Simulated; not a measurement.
# F-CC-F chair bilayer (AA) in a perpendicular field, part 2 of 2

Aim: how the F-CC-F chair bilayer (AA) screens a field along its normal, and what the field does to its bands. A positive field points along +c.

Plane-wave DFT, PBE-D3(BJ), built-in PAW.

So far, gap on the k-mesh (eV): step 2 (relaxation) 3.09.

## Step 3: Single point, field 0, start network

A sawtooth potential applies the field, turning back in the middle of the vacuum. With the dipole correction the typed value is the field outside the slab. The induced dipole is small, so the SCF threshold is tight.

The cell differs from the one that the last finished run ended in (c 49.033 → 27.174 Å).

Input file input.yaml:

```yaml
crystal:
  lattice:
    - [2.59785106, 0.0, 0.0]
    - [-1.29892553, 2.2498050132, 0.0]
    - [0.0, 0.0, 27.173601934]
  atoms:
    - { symbol: F, position: [0.6666666667, 0.3333333333, 0.3312037919] }
    - { symbol: C, position: [0.6666666667, 0.3333333333, 0.3816733909] }
    - { symbol: C, position: [0.3333333333, 0.6666666667, 0.3997850301] }
    - { symbol: F, position: [0.3333333333, 0.6666666667, 0.4502433839] }
    - { symbol: F, position: [0.6666666667, 0.3333333333, 0.5497566161] }
    - { symbol: C, position: [0.6666666667, 0.3333333333, 0.6002149699] }
    - { symbol: C, position: [0.3333333333, 0.6666666667, 0.6183266091] }
    - { symbol: F, position: [0.3333333333, 0.6666666667, 0.6687962081] }
kpoints:
  mp_grid: { grid: [24, 24, 1] }
  band_path:
    path: [[0, 0, 0], [0.5, 0, 0], [0.33333333, 0.33333333, 0], [0, 0, 0]]
    npoints: 16
hamiltonian:
  xc: pbe
  dispersion: d3bj
scf:
  occupations: { method: fermi_dirac, width: 0.02585 }
  convergence: { dr2_threshold: 1.0e-10 }
efield:
  axis: 3
  dipole_correction: true
  ramp_position: 0.97
  ramp_width: 0.06
  amplitude: 0
output:
  dos: { projected: true, e_range: [-6, 5] }
  write_potential: true
  write_density: true
  volumetric_format: npy
  elf: true
```

Run with:

```bash
$ dft run input.yaml --threads 2 --pin off --max-ram 3072MiB --backend cpu --events-out ev --progress --plain --runs-dir out
```

Numbers of over 12 decimals in the logs are rounded to 6 here.

Output:

```text
[...]
Crystal: 8 atoms, lattice volume = 158.820 Å³
Basis set: ecut = 420 eV, 3181 PW (Γ)
Bands: 30, of which v1, the nominal top of the filled ones, is band 22 counted from 1 (21 counted from 0)
Symmetry: 6 space group operations
k-points: 61 of 576 (time reversal used)
[...]
SCF iter   1: F=—  HF=-4233.271822 eV  |F-HF|=—  |Δ(HF+E_count)|=         —  Δρ=5.99e-3  dr2=2.31e-2  ethr=1.77e-3  p=0.000 e·Å  D=1.96e-13 V/Å  ΔV_dip=-0.00 eV  dr2_dipole=9.44e-10  V_vac-E_F(+/−)=5.98/5.98 eV  ⟨swp⟩=8.5  Hψ=9884  notcnv=0  defer=5
efield: sawtooth ramp at fractional position 0.9700 (set: `efield.ramp_position`, or a place that a band, a saddle search or an elastic batch's reference lends), width 0.0600; the density the first Hamiltonian is built on has a dipole p = 0.000 e·Å; the dipole correction subtracts the counter field D = 1.96e-13 V/Å, which shifts the + side's vacuum level by -0.00 eV against the − side's; the planar-averaged density in the ramp window peaks in size at 1.7e-5 e/Å³
[...]
SCF iter   2: F=—  HF=-4233.268958 eV  |F-HF|=—  |Δ(HF+E_count)|=   2.86e-3  Δρ=2.58e-3  dr2=5.25e-3  ethr=5.25e-5  p=0.000 e·Å  D=1.15e-5 V/Å  ΔV_dip=-0.00 eV  dr2_dipole=2.22e-9  V_vac-E_F(+/−)=6.06/6.06 eV  ⟨swp⟩=3.0  Hψ=3898  notcnv=0  defer=192
[...]
SCF iter  10: F=-4233.269172 eV  HF=-4233.269172 eV  |F-HF|=5.46e-12  |Δ(HF+E_count)|=  9.46e-11  Δρ=1.57e-7  dr2=2.56e-11  ethr=1.00e-12  p=0.000 e·Å  D=3.63e-7 V/Å  ΔV_dip=-0.00 eV  dr2_dipole=2.16e-12  V_vac-E_F(+/−)=6.13/6.13 eV  ⟨swp⟩=11.0  Hψ=7523  notcnv=0
SCF 1 converged in 10 iterations: F = -4233.269172 eV  dr2 = 2.56e-11
[...]
NSCF: frozen V_eff on 49 k-points
efield: sawtooth ramp at fractional position 0.9700 (kept from the solve that this one continues, or follows in the run), width 0.0600; the density the first Hamiltonian is built on has a dipole p = 0.000 e·Å; the dipole correction subtracts the counter field D = 3.63e-7 V/Å, which shifts the + side's vacuum level by -0.00 eV against the − side's; the planar-averaged density in the ramp window peaks in size at 2.0e-5 e/Å³
[...]
SCF converged after 10 iterations
Free energy (F): -4233.269172 eV
[...]
Internal energy: -4233.269172 eV  (E = F + TS)
E sigma→0 (E₀):  -4233.269172 eV
Fermi energy:    -0.772268 eV
Dipole field:    D = -0.000002 V/Å  (p = -0.000002 e·Å, saw-weighted, corrected)
Work function:   Φ+ = 6.1263 eV   Φ− = 6.1262 eV
Levels:          The Fermi level and band energies are counted from a zero that moves with the ramp; work functions are not
[...]
--- Band table (eV; the first three rows and the last of 61) ---
  k-point 0: bands = [... 18 lower, -2.3443, -2.3443, -2.3384, -2.3384, 0.7516, 1.0228, 5.0518, 5.0611, ... 4 higher]
  k-point 1: bands = [... 18 lower, -2.4718, -2.4653, -2.3891, -2.3825, 0.8552, 1.1277, 5.0600, 5.0732, ... 4 higher]
  k-point 2: bands = [... 18 lower, -2.8071, -2.8008, -2.5115, -2.5033, 1.1211, 1.3934, 5.0988, 5.1119, ... 4 higher]
  k-point 60: bands = [... 18 lower, -5.9744, -5.9744, -5.3788, -5.3094, 6.5835, 6.5835, 6.6405, 6.6405, ... 4 higher]
```

Elapsed: 53 s, on 2 threads of Intel Xeon at 2.50GHz (Skylake/Cascade Lake), shared host; peak memory 0.58 GiB.

This step gave:

```yaml
dipole_along_the_normal: -1.63e-6 e·Å
gap_along_the_path: 3.090 eV
smallest_direct_gap_along_the_path: 3.090 eV
ionisation_energy_upper_face: 7.692 eV
electron_affinity_upper_face: 4.602 eV
gap_the_smaller_of_path_and_mesh: 3.090 eV
```

Running mean over a fixed 2.7 Å (it still follows the layers) of the planar mean; the ramp of the sawtooth is left out. Electron's electrostatic potential energy less the Fermi level against z:

```tsv
z (Å)	electron's electrostatic potential energy less the Fermi level (eV)
3.5	6.13
4.0	6.13
4.5	6.13
5.0	6.13
5.5	6.13
6.0	6.12
6.5	6.11
7.0	5.98
7.5	4.76
8.0	2.58
8.5	0.829
9.0	-2.51
9.5	-7.36
10.0	-10.3
10.5	-10.0
11.0	-10.3
11.5	-9.22
12.0	-4.78
12.5	-0.474
13.0	1.51
13.5	2.10
14.0	1.82
14.5	0.476
15.0	-3.08
15.5	-7.90
16.0	-10.4
16.5	-10.00
17.0	-10.3
17.5	-8.78
18.0	-4.16
18.5	-0.0539
19.0	1.93
19.5	4.02
20.0	5.76
20.5	6.09
21.0	6.12
21.5	6.13
22.0	6.13
22.5	6.13
23.0	6.13
23.5	6.13
24.0	6.13
```

The density of states has structure finer than the step of the table below, so its rows give means over 0.25 eV, whole bins alone (the curve runs from -6 to 3.51 eV). Peaks (eV: height): -5.530: 14.6, -5.150: 11.8, -3.020: 4.51.

Table of density of states by energy, zero at the Fermi level of the run, which the smearing sets inside the gap; means over each step:

energy (eV), density of states (states/eV a cell) and a bar:
```
    -5.75        2.4 ########
    -5.50        9.6 ##############################
    -5.25        7.7 ########################
    -5.00        7.6 ########################
    -4.75        4.9 ###############
    -4.50        1.8 ######
    -4.25        1.9 ######
    -4.00        1.9 ######
    -3.75        2.0 ######
    -3.50        2.2 #######
    -3.25        2.6 ########
    -3.00        3.4 ###########
    -2.75        2.1 #######
    -2.50        1.6 #####
    -2.25        1.2 ####
    -2.00        1.0 ###
    -1.75        0.9 ###
    -1.50        0.1 
    -1.25        0.0 
    -1.00        0.0 
    -0.75        0.0 
    -0.50        0.0 
    -0.25        0.0 
     0.00        0.0 
     0.25        0.0 
     0.50        0.0 
     0.75        0.0 
     1.00        0.0 
     1.25        0.0 
     1.50        0.0 
     1.75        0.2 #
     2.00        0.3 #
     2.25        0.4 #
     2.50        0.4 #
     2.75        0.5 ##
     3.00        0.7 ##
     3.25        0.8 ###
```

Projected DOS per atom over height of the atomic layer and energy from the Fermi level. Layers: F C C F F C C F from below.

Ten even steps from '0' (0.00 states/eV) to '9' (2.00 states/eV), each cell a mean:
```
00000000
00000000
00000000
00000000
00000000
00000000
00000000
00000000
00000000
00000000
00000000
00000000
00000000
00000000
11111111
21122112
10011001
10011001
20022002
70077007
90099009
30033003
```
Columns: height of the atomic layer (Å) from 9 to 18.2 (not evenly spaced); rows upwards: energy from the Fermi level (eV) from -5.96 to 3.49.

The electronic bands at the labelled points (eV, zero at the Fermi level of the run, which the smearing sets inside the gap):

```tsv
point	band 19	band 20	band 21	band 22	band 23	band 24	band 25	band 26
Γ	-1.57	-1.57	-1.57	-1.57	1.52	1.80	5.82	5.83
halfway	-4.05	-4.02	-2.48	-2.46	3.20	3.35	6.19	6.35
M	-5.16	-5.13	-3.01	-2.99	3.87	3.90	7.19	7.20
halfway	-5.30	-5.25	-3.78	-3.74	5.80	5.84	7.52	7.68
K	-5.20	-5.20	-4.61	-4.54	7.36	7.36	7.41	7.41
halfway	-4.08	-4.06	-3.10	-3.07	4.03	4.19	7.24	7.31
Γ	-1.57	-1.57	-1.57	-1.57	1.52	1.80	5.82	5.83
```

Electrostatic potential energy in the ca plane at fractional y = 0.333, with atoms of F and C within 0.2 Å of it. With pseudopotentials it is smooth inside the atoms' cores, unlike the true potential.

Values in eV, 5 rows by 16 columns, each cell a mean:
```
  5   5   5   5   5   5   3 -24 -23 -14   2   5   2 -24 -24 -12
  5   5   5   5   5   5   0 -45 -42 -26   2   5  -2 -45 -42 -22
  5   5   5   5   5   5   4 -21 -21 -13   2   5   3 -21 -23 -12
  5   5   5   5   5   5   5   3  -3  -8  -1   4   5   3  -4  -8
  5   5   5   5   5   5   5   3  -3  -7  -1   4   5   3  -3  -7
```
Columns run along c (16.0 Å, from fractional 0.06 to 0.65 of the cell; values clipped at the 3rd and 97th percentile), rows up along a (2.6 Å). Atoms in or near the plane, at fractional coordinates: F at (0.33, 0.67), C at (0.38, 0.67), F at (0.55, 0.67), C at (0.60, 0.67).

ELF in the ca plane at fractional y = 0.333, with atoms of F and C within 0.2 Å of it. It is the smooth field of the valence electrons, not physical close to the nuclei.

Ten even steps from '0' (0.00) to '9' (0.83), each cell a mean:
```
00000000000000000269984599611321004899548972
00000000000000000379887446510000005998863662
00000000000000000379669314410000006976861352
00000000000000000279987568510110005998755772
00000000000000000158973599612442003798448972
00000000000000000012321378525874000232126862
00000000000000000000000267526985100000015763
00000000000000000024531488524774001354127972
```
Columns run along c (16.0 Å, from fractional 0.06 to 0.65 of the cell), rows up along a (2.6 Å). Atoms in or near the plane, at fractional coordinates: F at (0.33, 0.67), C at (0.38, 0.67), F at (0.55, 0.67), C at (0.60, 0.67).

Valence density in the ca plane at fractional y = 0.333, with atoms of F and C within 0.2 Å of it. It is the smooth field of the valence electrons, not physical close to the nuclei.

Ten steps, logarithmic in the rise over the least value, from '0' (0 e/Å³) to '9' (12 e/Å³), each cell a mean:
```
00000000000000000025654455321210001466445542
00000000000000000137985555311100002688655542
00000000000000000148986555310000002699755542
00000000000000000036875555311110002588655542
00000000000000000024553454322221001355434542
00000000000000000001221244323431000122123443
00000000000000000001111234333431000011123433
00000000000000000012222344323331000122223432
```
Columns run along c (16.0 Å, from fractional 0.06 to 0.65 of the cell), rows up along a (2.6 Å). Atoms in or near the plane, at fractional coordinates: F at (0.33, 0.67), C at (0.38, 0.67), F at (0.55, 0.67), C at (0.60, 0.67).

The gap is 3.09 eV, with the valence edge 7.69 eV and the conduction edge 4.60 eV under the upper vacuum level.

## Step 4: Single point, field 0.1 V/Å

Edit input.yaml of step 3 so:

```diff
@@ -28,7 +28,6 @@
   dipole_correction: true
-  ramp_position: 0.97
-  ramp_width: 0.06
-  amplitude: 0
+  ramp_position: 0.9363
+  ramp_width: 0.1273
+  amplitude: 0.1
 output:
-  dos: { projected: true, e_range: [-6, 5] }
   write_potential: true
@@ -36,2 +35 @@
   volumetric_format: npy
-  elf: true
```

Output:

```text
[...]
Crystal: 8 atoms, lattice volume = 158.820 Å³
Basis set: ecut = 420 eV, 3181 PW (Γ)
Bands: 30, of which v1, the nominal top of the filled ones, is band 22 counted from 1 (21 counted from 0)
Symmetry: 6 space group operations
k-points: 61 of 576 (time reversal used)
[...]
k-point 0: bands = [... 18 lower, -2.4663, -2.4663, -2.2161, -2.2161, 0.7016, 1.0725, 4.6459, 4.9382, ... 4 higher]
  k-point 1: bands = [... 18 lower, -2.5935, -2.5107, -2.3433, -2.2606, 0.8053, 1.1773, 4.6945, 4.9618, ... 4 higher]
  k-point 2: bands = [... 18 lower, -2.9289, -2.6787, -2.6323, -2.3821, 1.0711, 1.4430, 4.8260, 5.0365, ... 4 higher]
  k-point 60: bands = [... 18 lower, -5.9078, -5.8549, -5.4734, -5.2139, 6.4700, 6.4976, 6.7258, 6.7544, ... 4 higher]
[key lines of the parts left out:]
SCF converged after 12 iterations
Free energy (F): -4233.270285 eV
Fermi energy:    -0.743700 eV
Dipole field:    D = 0.025360 V/Å  (p = 0.022258 e·Å, saw-weighted, corrected)
```

It took 55 s on 2 threads; peak memory 0.56 GiB.

The dipole is 0.0223 e·Å, and the gap 2.918 eV.

## Step 5: Single point, field -0.1 V/Å

Edit input.yaml of step 4 so:

```diff
@@ -30,3 +30,3 @@
   ramp_width: 0.1273
-  amplitude: 0.1
+  amplitude: -0.1
 output:
```

Output:

```text
[...]
Crystal: 8 atoms, lattice volume = 158.820 Å³
Basis set: ecut = 420 eV, 3181 PW (Γ)
Bands: 30, of which v1, the nominal top of the filled ones, is band 22 counted from 1 (21 counted from 0)
Symmetry: 6 space group operations
k-points: 61 of 576 (time reversal used)
[...]
k-point 0: bands = [... 18 lower, -2.4665, -2.4665, -2.2164, -2.2164, 0.7014, 1.0723, 4.6458, 4.9380, ... 4 higher]
  k-point 1: bands = [... 18 lower, -2.5937, -2.5109, -2.3435, -2.2608, 0.8051, 1.1771, 4.6944, 4.9616, ... 4 higher]
  k-point 2: bands = [... 18 lower, -2.9291, -2.6789, -2.6325, -2.3823, 1.0709, 1.4428, 4.8259, 5.0363, ... 4 higher]
  k-point 60: bands = [... 18 lower, -5.9080, -5.8551, -5.4736, -5.2141, 6.4698, 6.4974, 6.7256, 6.7542, ... 4 higher]
[key lines of the parts left out:]
SCF converged after 12 iterations
Free energy (F): -4233.270285 eV
Fermi energy:    -0.743902 eV
Dipole field:    D = -0.025360 V/Å  (p = -0.022258 e·Å, saw-weighted, corrected)
```

Wall time 54 s (2 threads); peak memory 0.57 GiB.

The dipole is -0.0223 e·Å, and the gap 2.918 eV.

## Step 6: Atoms held, field 0.2 V/Å

Edit input.yaml of step 5 so:

```diff
@@ -30,3 +30,3 @@
   ramp_width: 0.1273
-  amplitude: -0.1
+  amplitude: 0.2
 output:
```

Output:

```text
[...]
Crystal: 8 atoms, lattice volume = 158.820 Å³
Basis set: ecut = 420 eV, 3181 PW (Γ)
Bands: 30, of which v1, the nominal top of the filled ones, is band 22 counted from 1 (21 counted from 0)
Symmetry: 6 space group operations
k-points: 61 of 576 (time reversal used)
[...]
k-point 0: bands = [... 18 lower, -2.5911, -2.5911, -2.0909, -2.0909, 0.5993, 1.1734, 4.1482, 4.8131, ... 4 higher]
  k-point 1: bands = [... 18 lower, -2.7183, -2.6355, -2.2181, -2.1353, 0.7031, 1.2781, 4.1991, 4.8309, ... 4 higher]
  k-point 2: bands = [... 18 lower, -3.0536, -2.7570, -2.5533, -2.2568, 0.9687, 1.5439, 4.3488, 4.8799, ... 4 higher]
  k-point 60: bands = [... 18 lower, -5.8105, -5.7074, -5.5949, -5.0901, 6.3323, 6.3881, 6.8349, 6.8916, ... 4 higher]
[key lines of the parts left out:]
SCF converged after 12 iterations
Free energy (F): -4233.273623 eV
Fermi energy:    -0.732231 eV
Dipole field:    D = 0.050721 V/Å  (p = 0.044518 e·Å, saw-weighted, corrected)
```

It took 53 s on 2 threads; peak memory 0.56 GiB; 1.7 min of CPU time.

The dipole is 0.0445 e·Å, and the gap 2.690 eV.

## Step 7: Single point, field 0.3 V/Å

Edit input.yaml of step 6 so:

```diff
@@ -28,5 +28,5 @@
   dipole_correction: true
-  ramp_position: 0.9363
-  ramp_width: 0.1273
-  amplitude: 0.2
+  ramp_position: 0.9337
+  ramp_width: 0.1326
+  amplitude: 0.3
 output:
```

Output:

```text
[...]
Crystal: 8 atoms, lattice volume = 158.820 Å³
Basis set: ecut = 420 eV, 3181 PW (Γ)
Bands: 30, of which v1, the nominal top of the filled ones, is band 22 counted from 1 (21 counted from 0)
Symmetry: 6 space group operations
k-points: 61 of 576 (time reversal used)
[...]
k-point 0: bands = [... 18 lower, -2.7161, -2.7161, -1.9659, -1.9659, 0.4818, 1.2879, 3.6115, 4.5817, ... 4 higher]
  k-point 1: bands = [... 18 lower, -2.8432, -2.7605, -2.0930, -2.0103, 0.5856, 1.3924, 3.6630, 4.6195, ... 4 higher]
  k-point 2: bands = [... 18 lower, -3.1784, -2.8820, -2.4281, -2.1317, 0.8509, 1.6583, 3.8162, 4.6930, ... 4 higher]
  k-point 60: bands = [... 18 lower, -5.7176, -5.7115, -5.5586, -4.9643, 6.1931, 6.2769, 6.9444, 7.0293, ... 4 higher]
[key lines of the parts left out:]
SCF converged after 12 iterations
Free energy (F): -4233.279188 eV
Fermi energy:    -0.728499 eV
Dipole field:    D = 0.076085 V/Å  (p = 0.066780 e·Å, saw-weighted, corrected)
```

It took 55 s on 2 threads; peak memory 0.57 GiB; 1.8 min of CPU time.

The dipole is 0.0668 e·Å, and the gap 2.448 eV.

## Step 8: Response, atoms held

This step: plane-wave DFT, PBE-D3(BJ), built-in PAW; response to a field along the normal, atoms held.

The dipoles give the slope, and the difference of two potentials shows where the field is screened.

Numbers from this step:

```
equivalent conductor thickness p/(ε₀AE) : 6.891 Å
distance between the outer atoms        : 9.174 Å
```

Dipole of the cell against applied field:

```tsv
applied field (V/Å)	dipole of the cell (e·Å)
-0.100	-0.0223
0.000	-1.6e-6
0.100	0.0223
0.200	0.0445
0.300	0.0668
```

Local field over the applied field, running mean. From the potentials at -0.1 and 0.1 V/Å; running mean over 2.8 Å. Table of local field over applied field by z:

```tsv
z (Å)	local field over applied field
4.5	1.000
5.0	1.000
5.5	1.000
6.0	0.997
6.5	0.988
7.0	0.949
7.5	0.851
8.0	0.723
8.5	0.593
9.0	0.462
9.5	0.312
10.0	0.241
10.5	0.225
11.0	0.231
11.5	0.268
12.0	0.387
12.5	0.524
13.0	0.605
13.5	0.633
14.0	0.622
14.5	0.557
15.0	0.440
15.5	0.299
16.0	0.238
16.5	0.224
17.0	0.233
17.5	0.277
18.0	0.407
18.5	0.551
19.0	0.677
19.5	0.808
20.0	0.922
20.5	0.979
21.0	0.996
21.5	0.999
22.0	1.000
22.5	1.000
23.0	1.00
```

The induced electron density oscillates, so the rows of the table below give means over windows of 0.5 Å about each position, cut where the curve ends. Its maxima inside the range that stand out by 2 % of the span (Å: e/Å³ per V/Å): 8.49: 0.00456, 9.20: 0.00131, 10.33: 0.00447, 11.46: 0.00112, 12.17: -2.1e-4, 14.44: 0.00454, 15.14: 0.00134, 16.28: 0.00448, 17.41: 0.00114, 18.12: -1.9e-4. Its minima: 9.06: 1.9e-4, 9.77: -0.00114, 10.90: -0.00448, 12.03: -0.00134, 12.74: -0.00454, 15.00: 2.1e-4, 15.71: -0.00112, 16.84: -0.00447, 17.97: -0.00131, 18.68: -0.00456.

Electrons, planar mean, per unit field. Table of induced electron density by z; means over each step:

```tsv
z (Å)	induced electron density (e/Å³ per V/Å)
5.0	1.6e-7
5.5	8.4e-7
6.0	4.6e-6
6.5	2.5e-5
7.0	1.3e-4
7.5	5.8e-4
8.0	0.00216
8.5	0.00406
9.0	0.00112
9.5	-1.5e-4
10.0	8.0e-4
10.5	0.00178
11.0	-0.00282
11.5	7.0e-4
12.0	-7.1e-4
12.5	-0.00289
13.0	-0.00320
13.5	-4.4e-4
14.0	0.00221
14.5	0.00390
15.0	9.6e-4
15.5	-3.9e-4
16.0	0.00138
16.5	8.7e-4
17.0	-0.00241
17.5	6.9e-4
18.0	-7.2e-4
18.5	-0.00336
19.0	-0.00307
19.5	-9.3e-4
20.0	-2.2e-4
20.5	-4.3e-5
21.0	-8.4e-6
21.5	-1.5e-6
22.0	-2.7e-7
```

The smaller of the gaps on the path and on the k-mesh, counted as 0 under 0.03 eV; in a wide-gap layer a fall can come from a state in the tilted vacuum. Gap against applied field:

```tsv
applied field (V/Å)	gap (eV)
-0.100	2.92
0.000	3.09
0.100	2.92
0.200	2.69
0.300	2.45
```

By hand: between -0.1 and 0.1 V/Å the dipole changes by 0.04452 e·Å, a slope of 0.2226 e·Å²/V. A perfect conductor of thickness t has p = ε₀AEt, so t = 180.95 × 0.2226 / 5.845 = 6.89 Å (e/ε₀ = 180.95 V·Å, A in Å²).

The induced dipole is that of a conductor 6.89 Å thick.

## Step 9: What came out

```json
{
 "gap without field": "3.09 eV",
 "ionisation energy, upper face": "7.69 eV",
 "electron affinity, upper face": "4.60 eV",
 "equivalent conductor thickness, atoms held": "6.89 Å"
}
```

**Reading.** The induced dipole equals that of a perfect conductor 6.89 Å thick, while the outer atoms lie 9.17 Å apart; an out-of-plane ε follows only once a thickness t is chosen, by 1 − 1/ε = 6.89 Å / t. The gap goes from 3.09 eV to 2.45 eV at 0.3 V/Å. In a field the lowest empty level of a wide-gap layer can be a state in the vacuum, whose place depends on the cell. With the field reversed the gap is 2.92 eV at -0.1 V/Å. Semilocal functionals give gaps that are too small, and excitons are not included.

[Logs are printed without paths, hosts, clocks, repeated set-up lines and the standing remarks that a program may print on its own settings, such as how far it seeks lower states.]

[Hosts, paths, dates, database ids (printed as entryN), source tags and the programs' standing remarks are cut or masked in the printed files.]

[Maps of the electrostatic potential energy from the program leave out the sawtooth potential of an applied field or a dipole correction, so their vacuum need not be flat; planar profiles and work functions include it.]
